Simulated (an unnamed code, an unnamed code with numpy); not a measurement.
Computed results, one entry a study.

```
Carriers in AlIn3As4 (ordered alloy, x = 0.75, cubic ordering, run in its primit
1.0
     5.99347    0.00000    0.00000
     0.00000    5.99347    0.00000
     0.00000    0.00000    5.99347
In Al As
3 1 4
Direct
  0.00000 0.00000 0.50000
  0.00000 0.50000 0.00000
  0.50000 0.00000 0.00000
  0.50000 0.50000 0.50000
  0.26088 0.26088 0.73912
  0.26088 0.73912 0.26088
  0.73912 0.26088 0.26088
  0.73912 0.73912 0.73912
# method: DFT r2SCAN, scalar-relativistic, plane waves, PAW; PAW set soft_1
# program: the unnamed code and the unnamed code with numpy post-processing
# settings of one run: cutoff 500 eV, 4×4×4 k-mesh, fixed occupations, PAW set soft 1
# cost: 6 runs, 3.4 min in all on 4 threads of Intel Xeon at 2.70GHz, shared host (the runs of this entry)
# notes: The structure was built from a prototype and need not be the compound’s stable phase. The valence top is 3-fold degenerate, so holes have several branches whose masses depend on direction. Spin–orbit coupling, left out here, would split a branch off, which lowers the hole density of states and the p-type Seebeck coefficient. Semilocal functionals usually give gaps that are too small, and light masses that are too light along with them. Spin–orbit coupling is left out, which can shift and split bands of the heavier elements.
# gap: 0.697 eV, direct
# valence-band maximum: Γ
# conduction-band minimum: Γ
# electron masses (mₑ): 0.0475, 0.0475, 0.0475
# hole masses along [100], from the top branch down (mₑ): 0.533, 0.533, 0.0471
# hole masses along [111], from the top branch down (mₑ): 1.34, 1.34, 0.0426
# Seebeck coefficient at 300 K, p-type 1e19 cm⁻³ (x, y, z): 373, 373, 373 µV/K
```

[Launcher and loader lines and one remark on files are left out of these logs.]

[Logs are printed without paths, hosts, clocks, repeated set-up lines and the standing remarks that a program may print on its own settings, such as how far it seeks lower states.]

[Hosts, paths, dates, database ids (printed as entryN), source tags and the programs' standing remarks are cut or masked in the printed files.]
